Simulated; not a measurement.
Computed results, one entry a study.

```xyz
7
Lattice="3.722 0.000 0.000 -1.861 3.223 0.000 0.000 0.000 49.330" Properties=species:S:1:pos:R:3 subject="The stack of F-SiSi-F chair under 1T-HfS2, upper layer turned by 180° between two gates" method="plane-wave DFT, LDA, built-in PAW (and 1 further level or step)" program="unnamed code" settings_of_one_run="cutoff 420 eV, 48×48×1 k-mesh, Fermi-Dirac occupations, smearing width 0.02585 eV, 2 layers, stack of F-SiSi-F chair under 1T-HfS2, upper layer turned by 180°, gates two, alike, added electrons 0, PAW set soft 2, distance from the layer to a gate 4.5 Å" cost="13 runs, 64 min in all on 4 threads of Arm Neoverse V1, shared host (the runs of this entry)" notes="The program’s warnings: xc potential rough in thin density. Spin-orbit coupling is left out, which matters for the bands of elements this heavy." gap_with_uncharged_gates="0.0377 eV" gate_voltage_at_6x1e13_holes_per_cm2="-2.72 V" gate_voltage_at_11x1e13_electrons_per_cm2="+4.63 V" total_capacitance_near_9x1e13_electrons_per_cm2="4.28 µF/cm²"
F     1.861    1.074   20.100
Si    1.861    1.074   21.701
Si    0.000    2.149   22.475
F     0.000    2.149   24.080
S     1.861    1.074   26.507
Hf    0.000    2.149   27.868
S     0.000    0.000   29.230
```

[Logs are printed without paths, hosts, clocks, repeated set-up lines and the standing remarks that a program may print on its own settings, such as how far it seeks lower states.]

[Hosts, paths, dates, database ids (printed as entryN), source tags and the programs' standing remarks are cut or masked in the printed files.]

[Maps of the electrostatic potential energy from the program leave out the sawtooth potential of an applied field or a dipole correction, so their vacuum need not be flat; planar profiles and work functions include it.]
